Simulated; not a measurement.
## Simulated STM of Co monolayer on Ta(100), started antiferromagnetic

What would an STM show on Co monolayer on Ta(100), started antiferromagnetic at several biases?

Method: plane-wave DFT, PBE, built-in PAW, in the first sound run; inputs show where later runs differ.

### Step 1. The structure

The cell holds 12 atoms: 10 Ta and 2 Co. Cell: a = 4.681 Å, b = 4.681 Å, c = 25.018 Å, α = 90.0°, β = 90.0°, γ = 90.0°. Vacuum lies along c.

### Step 2. Relaxing the slab

The structure is relaxed first, because levels and dipoles at a surface follow the positions of the outer atoms.

File input.yaml:

```yaml
crystal:
  lattice:
    - [4.6810468915, 0.0, 0.0]
    - [0.0, 4.6810468915, 0.0]
    - [0.0, 0.0, 25.0179882353]
  atoms:
    - { symbol: Ta, position: [0.0, 0.5, 0.3397555359] }
    - { symbol: Ta, position: [0.5, 0.0, 0.3397555359] }
    - { symbol: Ta, position: [0.0, 0.0, 0.4059079373] }
    - { symbol: Ta, position: [0.5, 0.5, 0.4059079373] }
    - { symbol: Ta, position: [0.0, 0.5, 0.4720603387] }
    - { symbol: Ta, position: [0.5, 0.0, 0.4720603387] }
    - { symbol: Ta, position: [0.0, 0.0, 0.5382127401] }
    - { symbol: Ta, position: [0.5, 0.5, 0.5382127401] }
    - { symbol: Ta, position: [0.0, 0.5, 0.6043651415] }
    - { symbol: Ta, position: [0.5, 0.0, 0.6043651415] }
    - { symbol: Co, position: [0.0, 0.0, 0.6602444641], spin: 3.0 }
    - { symbol: Co, position: [0.5, 0.5, 0.6602444641], spin: -3.0 }
magnetization:
  spin_polarized: true
kpoints:
  mp_grid: { grid: [6, 6, 1] }
hamiltonian:
  xc: pbe
scf:
  occupations: { method: fermi_dirac, width: 0.1 }
  convergence: { dr2_threshold: 1.0e-08 }
efield:
  axis: 3
  dipole_correction: true
  ramp_position: 0.97
  ramp_width: 0.06
relax:
  f_tol: 0.015
  max_steps: 90
  constraints: [{ sites: [0, 1, 2, 3] }]
output:
  write_potential: true
  write_density: true
  volumetric_format: npy
```

Command:

```bash
> dft run input.yaml --threads 4 --pin off --max-ram 6144MiB --backend cpu --events-out ev --progress --plain --runs-dir out
```

Numbers of over 12 decimals in the logs are rounded to 6 here.

The log of the run:

```text
Engine: dft, aarch64-unknown-linux-gnu
Pseudopotentials: kind: paw
Pseudopotential: Ta, paw, valence charge 13, recommended cutoff 420 eV (normal), Ta.paw
Pseudopotential: Co, paw, valence charge 17, recommended cutoff 420 eV (normal), Co.paw
Functional definition: PBE
  parameter kappa = 0.804
  parameter beta = 0.066725
  exchange = pbe_x(kappa = kappa, mu = beta*pi^2/3)
  correlation = pbe_c(beta = beta)
Crystal: 12 atoms, lattice volume = 548.199 Å³
Basis set: ecut = 420 eV, 10715 PW (Γ), exchange–correlation on 64×64×360 points (8 copies of the dense FFT grid, shifted against one another)
Bands: 102, of which v1, the nominal top of the filled ones, is band 82 counted from 1 (81 counted from 0)
Symmetry: 8 space group operations
k-points: 10 of 36
Non-local potential: Ta, projectors of the file, l = 0: 3, l = 1: 2, l = 2: 2, l = 3: 1
Non-local potential: Co, projectors of the file, l = 0: 3, l = 1: 2, l = 2: 3, l = 3: 1
PAW form: soft (Blöchl's): semilocal exchange-correlation on the pseudo side does not see the compensation charge
PAW one-centre angular grid: Ta, 590 points (default); XC on 64 Gauss nodes
PAW one-centre angular grid: Co, 590 points (default); XC on 64 Gauss nodes
Initial density: superposition of atomic densities (neutral atoms: chi_scale 0, normalization atom)
Starting moments: Σ|m| = 6 μB on 2 of 12 sites
Initial wavefunctions: pseudopotential atomic-orbital guess
Functional: x = pbe(κ = 0.804, μ = 0.219515), c = pbe(β = 0.066725)
SCF iter   1: F=—  HF=-109575.616433 eV  |F-HF|=—  |Δ(HF+E_count)|=         —  Δρ=2.36e-2 (↑2.36e-2 ↓2.36e-2)  dr2=1.35e2  dr2_m=2.90e-1  M=0.000 μB ∫|m|=5.621 μB  β_m=0.30  ethr=3.10e-3  p=-0.000 e·Å  D=-8.29e-7 V/Å  ΔV_dip=0.00 eV  dr2_dipole=3.56e0  V_vac-E_F(+/−)=7.36/7.36 eV  ⟨swp⟩=10.2  Hψ=10056  notcnv=0  defer=6
Mixer restart at iter 1: flushing history
efield: sawtooth ramp at fractional position 0.9700 (set: `efield.ramp_position`, or a place that a band, a saddle search or an elastic batch's reference lends), width 0.0600; the density the first Hamiltonian is built on has a dipole p = -0.000 e·Å; the dipole correction subtracts the counter field D = -8.29e-7 V/Å, which shifts the + side's vacuum level by +0.00 eV against the − side's; the planar-averaged density in the ramp window peaks in size at 6.1e-6 e/Å³
preconditioner: auto → LDOS  [metal: Δε(μ)=0.038 eV  Ē_g=4.527 eV  σ=0.100 eV  W_gap=0.09  n_scr=112 (ndim 8)  ℏωp=13.1 eV  f_vac=0.532  D(μ)=8.31/eV (n_scr^D=40)]
spin=Collinear: LDOS preconditioning applied to the charge; magnetization (m = ρ↑ − ρ↓) channel mixes plain (no charge-response kernel on spin).
SCF iter   2: F=—  HF=-109567.636532 eV  |F-HF|=—  |Δ(HF+E_count)|=    7.98e0  Δρ=1.63e-2 (↑1.63e-2 ↓1.63e-2)  dr2=1.32e1  dr2_m=5.11e-1  M=-0.000 μB ∫|m|=5.374 μB  β_m=0.35  ethr=3.10e-3  p=-0.206 e·Å  D=-6.80e-2 V/Å  ΔV_dip=1.70 eV  dr2_dipole=2.19e0  V_vac-E_F(+/−)=5.39/3.69 eV  ⟨swp⟩=5.6  Hψ=4968  notcnv=0  defer=29
density mixer auto → msr1: a metal under ldos (density of states about μ 2.22 of a free-electron gas's, 112 screened modes)
SCF iter   3: F=—  HF=-109567.345677 eV  |F-HF|=—  |Δ(HF+E_count)|=   2.91e-1  Δρ=1.31e-2 (↑1.31e-2 ↓1.31e-2)  dr2=6.06e0  dr2_m=5.81e-1  M=-0.000 μB ∫|m|=5.100 μB  β_m=0.67  ethr=3.10e-3  p=-0.191 e·Å  D=-6.30e-2 V/Å  ΔV_dip=1.58 eV  dr2_dipole=3.88e0  V_vac-E_F(+/−)=4.68/3.10 eV  ⟨swp⟩=3.8  Hψ=3071  notcnv=0  defer=27
SCF iter   4: F=—  HF=-109568.142532 eV  |F-HF|=—  |Δ(HF+E_count)|=   7.97e-1  Δρ=9.24e-3 (↑9.24e-3 ↓9.24e-3)  dr2=5.03e0  dr2_m=2.24e-1  M=0.000 μB ∫|m|=4.571 μB  β_m=0.69  ethr=3.10e-3  p=0.022 e·Å  D=7.13e-3 V/Å  ΔV_dip=-0.18 eV  dr2_dipole=1.11e0  V_vac-E_F(+/−)=4.52/4.70 eV  ⟨swp⟩=4.7  Hψ=3143  notcnv=0  defer=17
SCF iter   5: F=—  HF=-109568.051319 eV  |F-HF|=—  |Δ(HF+E_count)|=   9.12e-2  Δρ=5.66e-3 (↑5.66e-3 ↓5.66e-3)  dr2=1.30e0  dr2_m=8.41e-2  M=0.000 μB ∫|m|=4.138 μB  β_m=0.69  ethr=3.07e-3  p=-0.000 e·Å  D=-1.32e-4 V/Å  ΔV_dip=0.00 eV  dr2_dipole=4.46e-3  V_vac-E_F(+/−)=4.29/4.29 eV  ⟨swp⟩=3.2  Hψ=2984  notcnv=0  defer=13
SCF iter   6: F=—  HF=-109568.147457 eV  |F-HF|=—  |Δ(HF+E_count)|=   9.61e-2  Δρ=4.66e-3 (↑4.63e-3 ↓4.66e-3)  dr2=8.71e-1  dr2_m=1.80e-2  M=0.000 μB ∫|m|=3.761 μB  β_m=0.58  ethr=7.91e-4  p=-0.014 e·Å  D=-4.51e-3 V/Å  ΔV_dip=0.11 eV  dr2_dipole=9.49e-2  V_vac-E_F(+/−)=3.86/3.74 eV  ⟨swp⟩=5.2  Hψ=3976  notcnv=0  defer=23
SCF iter   7: F=—  HF=-109568.114611 eV  |F-HF|=—  |Δ(HF+E_count)|=         —  Δρ=3.28e-3 (↑3.28e-3 ↓3.28e-3)  dr2=3.40e-1  dr2_m=4.04e-2  M=-0.000 μB ∫|m|=3.492 μB  β_m=0.58  ethr=5.31e-4  p=-0.010 e·Å  D=-3.27e-3 V/Å  ΔV_dip=0.08 eV  dr2_dipole=5.63e-2  V_vac-E_F(+/−)=3.93/3.85 eV  ⟨swp⟩=3.2  Hψ=2467  notcnv=0  defer=15
SCF iter   8: F=—  HF=-109568.106418 eV  |F-HF|=—  |Δ(HF+E_count)|=   8.19e-3  Δρ=1.23e-3 (↑1.23e-3 ↓1.23e-3)  dr2=1.76e-1  dr2_m=3.12e-3  M=-0.000 μB ∫|m|=3.348 μB  β_m=0.67  ethr=2.07e-4  p=-0.009 e·Å  D=-3.09e-3 V/Å  ΔV_dip=0.08 eV  dr2_dipole=4.95e-2  V_vac-E_F(+/−)=3.97/3.90 eV  ⟨swp⟩=2.0  Hψ=2365  notcnv=0  defer=13
SCF iter   9: F=—  HF=-109568.100505 eV  |F-HF|=—  |Δ(HF+E_count)|=   5.91e-3  Δρ=5.56e-4 (↑5.56e-4 ↓5.55e-4)  dr2=1.94e-3  dr2_m=1.16e-3  M=-0.000 μB ∫|m|=3.286 μB  β_m=0.77  ethr=1.07e-4  p=-0.003 e·Å  D=-1.03e-3 V/Å  ΔV_dip=0.03 eV  dr2_dipole=1.35e-5  V_vac-E_F(+/−)=4.03/4.01 eV  ⟨swp⟩=2.0  Hψ=2480  notcnv=0  defer=14
SCF iter  10: F=—  HF=-109568.100790 eV  |F-HF|=—  |Δ(HF+E_count)|=   2.85e-4  Δρ=2.91e-4 (↑2.91e-4 ↓2.88e-4)  dr2=2.22e-3  dr2_m=3.67e-4  M=0.000 μB ∫|m|=3.235 μB  β_m=0.71  ethr=1.18e-6  p=-0.009 e·Å  D=-2.96e-3 V/Å  ΔV_dip=0.07 eV  dr2_dipole=3.69e-5  V_vac-E_F(+/−)=4.06/3.98 eV  ⟨swp⟩=2.9  Hψ=3990  notcnv=0  defer=14
SCF iter  11: F=—  HF=-109568.100721 eV  |F-HF|=—  |Δ(HF+E_count)|=   6.87e-5  Δρ=8.26e-5 (↑8.26e-5 ↓7.93e-5)  dr2=1.89e-4  dr2_m=2.28e-5  M=0.000 μB ∫|m|=3.220 μB  β_m=0.77  ethr=1.18e-6  p=-0.010 e·Å  D=-3.28e-3 V/Å  ΔV_dip=0.08 eV  dr2_dipole=5.22e-5  V_vac-E_F(+/−)=4.07/3.99 eV  ⟨swp⟩=1.2  Hψ=2060  notcnv=0  defer=14
SCF iter  12: F=—  HF=-109568.100750 eV  |F-HF|=—  |Δ(HF+E_count)|=   2.81e-5  Δρ=3.66e-5 (↑3.41e-5 ↓3.66e-5)  dr2=5.73e-6  dr2_m=5.23e-6  M=-0.000 μB ∫|m|=3.217 μB  β_m=0.81  ethr=1.15e-7  p=-0.011 e·Å  D=-3.53e-3 V/Å  ΔV_dip=0.09 eV  dr2_dipole=1.19e-9  V_vac-E_F(+/−)=4.08/3.99 eV  ⟨swp⟩=2.0  Hψ=2666  notcnv=0  defer=14
[...]
SCF iter   7: F=—  HF=-109568.652843 eV  |F-HF|=—  |Δ(HF+E_count)|=   8.40e-8  Δρ=9.03e-6 (↑9.03e-6 ↓9.02e-6)  dr2=4.75e-6  dr2_m=3.28e-7  M=-0.000 μB ∫|m|=0.005 μB  β_m=0.45  ethr=3.40e-9  p=-0.046 e·Å  D=-1.51e-2 V/Å  ΔV_dip=0.38 eV  dr2_dipole=2.27e-6  V_vac-E_F(+/−)=4.36/3.98 eV  ⟨swp⟩=1.1  Hψ=2041  notcnv=0  defer=10
SCF iter   8: F=—  HF=-109568.652844 eV  |F-HF|=—  |Δ(HF+E_count)|=   9.30e-7  Δρ=7.98e-6 (↑7.98e-6 ↓7.98e-6)  dr2=5.97e-8  dr2_m=3.13e-7  M=-0.000 μB ∫|m|=0.004 μB  β_m=0.73  ethr=2.90e-9  p=-0.046 e·Å  D=-1.51e-2 V/Å  ΔV_dip=0.38 eV  dr2_dipole=7.71e-10  V_vac-E_F(+/−)=4.36/3.98 eV  ⟨swp⟩=1.4  Hψ=2049  notcnv=0  defer=10
SCF iter   9: F=—  HF=-109568.652845 eV  |F-HF|=—  |Δ(HF+E_count)|=   6.98e-7  Δρ=8.87e-6 (↑8.87e-6 ↓8.87e-6)  dr2=7.24e-7  dr2_m=3.40e-7  M=-0.000 μB ∫|m|=0.003 μB  β_m=0.73  ethr=3.64e-11  p=-0.046 e·Å  D=-1.51e-2 V/Å  ΔV_dip=0.38 eV  dr2_dipole=1.44e-7  V_vac-E_F(+/−)=4.36/3.98 eV  ⟨swp⟩=3.6  Hψ=4709  notcnv=0  defer=10
SCF iter  10: F=—  HF=-109568.652844 eV  |F-HF|=—  |Δ(HF+E_count)|=   8.39e-7  Δρ=1.62e-6 (↑1.62e-6 ↓1.61e-6)  dr2=6.55e-8  dr2_m=4.59e-9  M=0.000 μB ∫|m|=0.000 μB  β_m=0.74  ethr=3.64e-11  p=-0.046 e·Å  D=-1.50e-2 V/Å  ΔV_dip=0.38 eV  dr2_dipole=1.97e-9  V_vac-E_F(+/−)=4.36/3.98 eV  ⟨swp⟩=3.3  Hψ=4470  notcnv=0  defer=10
SCF iter  11: F=—  HF=-109568.652845 eV  |F-HF|=—  |Δ(HF+E_count)|=   7.40e-7  Δρ=7.01e-7 (↑6.93e-7 ↓7.01e-7)  dr2=3.42e-8  dr2_m=1.08e-9  M=0.000 μB ∫|m|=0.000 μB  β_m=0.76  ethr=3.64e-11  p=-0.046 e·Å  D=-1.51e-2 V/Å  ΔV_dip=0.38 eV  dr2_dipole=1.86e-8  V_vac-E_F(+/−)=4.36/3.98 eV  ⟨swp⟩=2.4  Hψ=2895  notcnv=0  defer=10
SCF iter  12: F=—  HF=-109568.652845 eV  |F-HF|=—  |Δ(HF+E_count)|=   1.66e-7  Δρ=4.65e-7 (↑4.65e-7 ↓4.56e-7)  dr2=1.79e-9  dr2_m=9.83e-10  M=0.000 μB ∫|m|=0.000 μB  β_m=0.81  ethr=2.08e-11  p=-0.046 e·Å  D=-1.51e-2 V/Å  ΔV_dip=0.38 eV  dr2_dipole=2.54e-10  V_vac-E_F(+/−)=4.36/3.98 eV  ⟨swp⟩=2.3  Hψ=2659  notcnv=0  defer=10
SCF iter  13: F=-109568.652845 eV  HF=-109568.652845 eV  |F-HF|=3.80e-9  |Δ(HF+E_count)|=   3.75e-9  Δρ=4.00e-7 (↑4.00e-7 ↓3.95e-7)  dr2=3.83e-9  dr2_m=8.06e-12  M=0.000 μB ∫|m|=0.000 μB  ethr=1.09e-12  p=-0.046 e·Å  D=-1.51e-2 V/Å  ΔV_dip=0.38 eV  dr2_dipole=2.27e-10  V_vac-E_F(+/−)=4.36/3.98 eV  ⟨swp⟩=6.8  Hψ=13308  notcnv=0
the starting moments were not kept: the SCF closed with an absolute magnetisation of 2.1e-5 μB, where they sum to 6 μB in size (2 sites). That is at most 0.1 of that sum. Measured as dr2_m measures the in/out step, that magnetisation stands 1.6e-10 eV from none, at or under the dr2_threshold of 1.0e-8 eV: it is no larger than a step whose dr2_m would equal this threshold.
SCF 5 converged in 13 iterations: F = -109568.652845 eV  dr2 = 3.83e-9
relax step   5: F+E_penalty+E_count = -109568.65284474 eV  Δ(F+E_penalty+E_count) = -2.909e-4 eV  max|allowed force component| = 2.932e-3 eV/Å  Δτ_max = 0.0100 Å  (13 SCF iters, accepted)
NSCF: frozen V_eff on 10 k-points
the band table was solved once a step of the walk had ended and its energy, with any forces and stress, was formed, with the checks that follow a solve (9599 applications of the Hamiltonian). They found nothing against the state; the energy, forces and stress were not computed again (output.eigenvalues in the input reference)
WARN: The output density's exchange-correlation potential varies sharply where the density is thin. Do not read a vacuum level from v_tot or v_xc, or from such a field of the output density. On a cell that repeats whose density bears no net charge and no dipole along the vacuum's axis use v_es (v_loc + v_h of the components); under efield.dipole_correction with no amplitude use v_es + v_field, which holds any externa [...]
SCF converged after 13 iterations
Magnetization: 0.0000 μB (82.0000 up, 82.0000 down)
Absolute magnetization: 0.0000 μB (∫|ρ↑−ρ↓|, with the PAW one-centre terms)
Spin contamination: 0.0000 ħ² per cell (⟨S²⟩ above its minimum at these occupations)
Per-site moments (μB) at R_I (Å): [(-3.5283670440471454e-8, 1.182449), (-3.528367046689636e-8, 1.182449), (-4.5641627185081837e-7, 1.175983), (4.858328991444154e-7, 1.175983), (4.94804821375498e-9, 1.175983), (4.94804790529206e-9, 1.175983), (1.7912413290346068e-6, 1.144025), (-1.7828238263493623e-6, 1.144023), (-3.226277392951527e-8, 1.060487), (-3.226277387923421e-8, 1.060487), (-5.229900038561253e-6, 1.060488), (5.771651336741349e-6, 1.060487)]
Free energy (F): -109568.652845 eV
Harris-Foulkes:  -109568.652845 eV  (|F-HF|=3.80e-9)
Internal energy: -109568.158988 eV  (E = F + TS)
E sigma→0 (E₀):  -109568.405917 eV
Entropy (-TS):   -0.493856 eV (-41.155 meV/atom)
Fermi energy:    4.462125 eV
Dipole field:    D = -0.015044 V/Å  (p = -0.045577 e·Å, saw-weighted, corrected)
Work function:   Φ+ = 4.3569 eV   Φ− = 3.9805 eV
Levels:          The Fermi level and band energies are counted from a zero that moves with the ramp; work functions are not
--- Per-component energies (eV) ---
  E_band       = -3877.960354
  E_kinetic    = 4552.205704
  E_local      = -188924.872704  (includes V_loc(G=0)·N_el)
  E_nonlocal   = 1063.543761
  E_hartree    = 91993.169797
  E_xc         = -2490.224928
  E_vxc        = -2434.035844  (∫ρ·V_xc dr)
  E_paw        = -87003.488955  (= ΣΔE_a)
  E_vpaw       = -2121.677099  (= ΣTr[D̂ρ^β])
  E_aug_tail   = 0.001558  (compensation charges beyond the density's cutoff)
  E_efield     = 0.000343  (sawtooth field / dipole correction)
  E_vefield    = 0.528298  (∫n·V_field dr)
  E_ewald      = 71241.506436
  E_smearing   = -0.493856  (= −TS)
  E_closure    = 0.000000  (closes the sum)
  Σ components = -109568.652845   (vs F -109568.652845, Δ=0.00e0)
--- Forces (eV/Å), atoms counted from 1 ---
  atom   1  Ta     0.00000000     0.00000000     1.21801183
  atom   2  Ta    -0.00000000     0.00000000     1.21801183
  atom   3  Ta     0.00000000     0.00000000    -1.21854133
  atom   4  Ta     0.00000000     0.00000000    -1.21853854
  atom   5  Ta     0.00000000     0.00000000     0.00132997
  atom   6  Ta    -0.00000000     0.00000000     0.00132997
  atom   7  Ta     0.00000000     0.00000000    -0.00293151
  atom   8  Ta     0.00000000     0.00000000    -0.00292699
  atom   9  Ta    -0.00000000     0.00000000     0.00235891
  atom  10  Ta     0.00000000     0.00000000     0.00235891
  atom  11  Co     0.00000000     0.00000000    -0.00026661
  atom  12  Co     0.00000000     0.00000000    -0.00023985
  max |Σ_I F_I| component: 4.34e-5 eV/Å
--- Band table (eV; the first three rows and the last of 20) ---
  k-point 0 ↑: bands = [... 78 lower, 4.3244, 4.3244, 4.3688, 4.9438, 4.9438, 4.9642, 4.9642, 5.3103, ... 16 higher]
  k-point 1 ↑: bands = [... 78 lower, 4.1777, 4.2235, 4.2372, 4.6065, 4.6211, 4.8822, 4.9594, 5.0521, ... 16 higher]
  k-point 2 ↑: bands = [... 78 lower, 3.6613, 4.0624, 4.0785, 4.1106, 4.4260, 4.5776, 4.6256, 4.8434, ... 16 higher]
  k-point 9 ↓: bands = [... 78 lower, 4.4571, 4.4571, 4.5394, 4.5394, 4.7739, 4.7739, 4.8003, 4.8003, ... 16 higher]
--- Relaxed structure (5 steps of the walk, 5 accepted, 0 SCFs on fresh bases) ---
  F+E_penalty+E_count = -109568.65284474 eV   max|allowed force component| = 2.932e-3 eV/Å
  atoms:
    - { symbol: Ta, position: [0.0, 0.500000, 0.339756] }
    - { symbol: Ta, position: [0.500000, 0.0, 0.339756] }
    - { symbol: Ta, position: [0.0, 0.0, 0.4059079373] }
    - { symbol: Ta, position: [0.500000, 0.500000, 0.4059079373] }
    - { symbol: Ta, position: [0, 0.500000, 0.470969] }
    - { symbol: Ta, position: [0.500000, 0.0, 0.470969] }
    - { symbol: Ta, position: [0, 0.0, 0.537482] }
    - { symbol: Ta, position: [0.500000, 0.500000, 0.537482] }
    - { symbol: Ta, position: [0, 0.500000, 0.605822] }
    - { symbol: Ta, position: [0.500000, 0.0, 0.605822] }
    - { symbol: Co, position: [0, 0.0, 0.648338] }
    - { symbol: Co, position: [0.500000, 0.500000, 0.648338] }
```

It took 5 min on 4 threads of Arm Neoverse V1, shared host; peak memory 1.8 GiB.

Relaxation path:

```tsv
step	energy less that of the first step (eV)	largest force component (eV/Å)
1	0.0000	1.4575
2	-0.4999	0.3547
3	-0.5301	0.1518
4	-0.5518	0.0240
5	-0.5521	0.0029
```

The run keeps the 8 symmetry operations that it works with, so distortions that break them were not tested.

The atoms that moved most (Å):

```tsv
atom	dx	dy	dz	length
Co12	0.000	0.000	-0.298	0.298
Co11	0.000	0.000	-0.298	0.298
Ta9	0.000	0.000	0.036	0.036
Ta10	0.000	0.000	0.036	0.036
Ta6	0.000	0.000	-0.027	0.027
Ta5	0.000	0.000	-0.027	0.027
Ta8	0.000	0.000	-0.018	0.018
Ta7	0.000	0.000	-0.018	0.018
```

The relaxed structure:

```cif
data_structure
_symmetry_space_group_name_H-M 'P 1'
_symmetry_Int_Tables_number 1
_cell_length_a 4.6810
_cell_length_b 4.6810
_cell_length_c 25.0180
_cell_angle_alpha 90.000
_cell_angle_beta 90.000
_cell_angle_gamma 90.000
_cell_volume 548.20
loop_
_atom_site_label
_atom_site_type_symbol
_atom_site_fract_x
_atom_site_fract_y
_atom_site_fract_z
_atom_site_occupancy
Ta1 Ta 0.00000 0.50000 0.33976 1
Ta2 Ta 0.50000 0.00000 0.33976 1
Ta3 Ta 0.00000 0.00000 0.40591 1
Ta4 Ta 0.50000 0.50000 0.40591 1
Ta5 Ta 0.00000 0.50000 0.47097 1
Ta6 Ta 0.50000 0.00000 0.47097 1
Ta7 Ta 0.00000 0.00000 0.53748 1
Ta8 Ta 0.50000 0.50000 0.53748 1
Ta9 Ta 0.00000 0.50000 0.60582 1
Ta10 Ta 0.50000 0.00000 0.60582 1
Co11 Co 0.00000 0.00000 0.64834 1
Co12 Co 0.50000 0.50000 0.64834 1
```

This step gave:

```yaml
energy_at_zero_smearing: -109568.4059 eV
work_function_upper_face: 4.357 eV
work_function_lower_face: 3.981 eV
dipole_along_the_normal: -0.04558 e·Å
step_between_the_vacuum_levels: 0.3764 eV
```

The relaxation took 5 steps and lowered the energy by 0.55 eV; the largest force on the free atoms ends at 0.0029 eV/Å.

The work function of the upper face is 4.36 eV.

(Part 1 of 4 ends here.)

[Logs are printed without paths, hosts, clocks, repeated set-up lines and the standing remarks that a program may print on its own settings, such as how far it seeks lower states.]

[Hosts, paths, dates, database ids (printed as entryN), source tags and the programs' standing remarks are cut or masked in the printed files.]
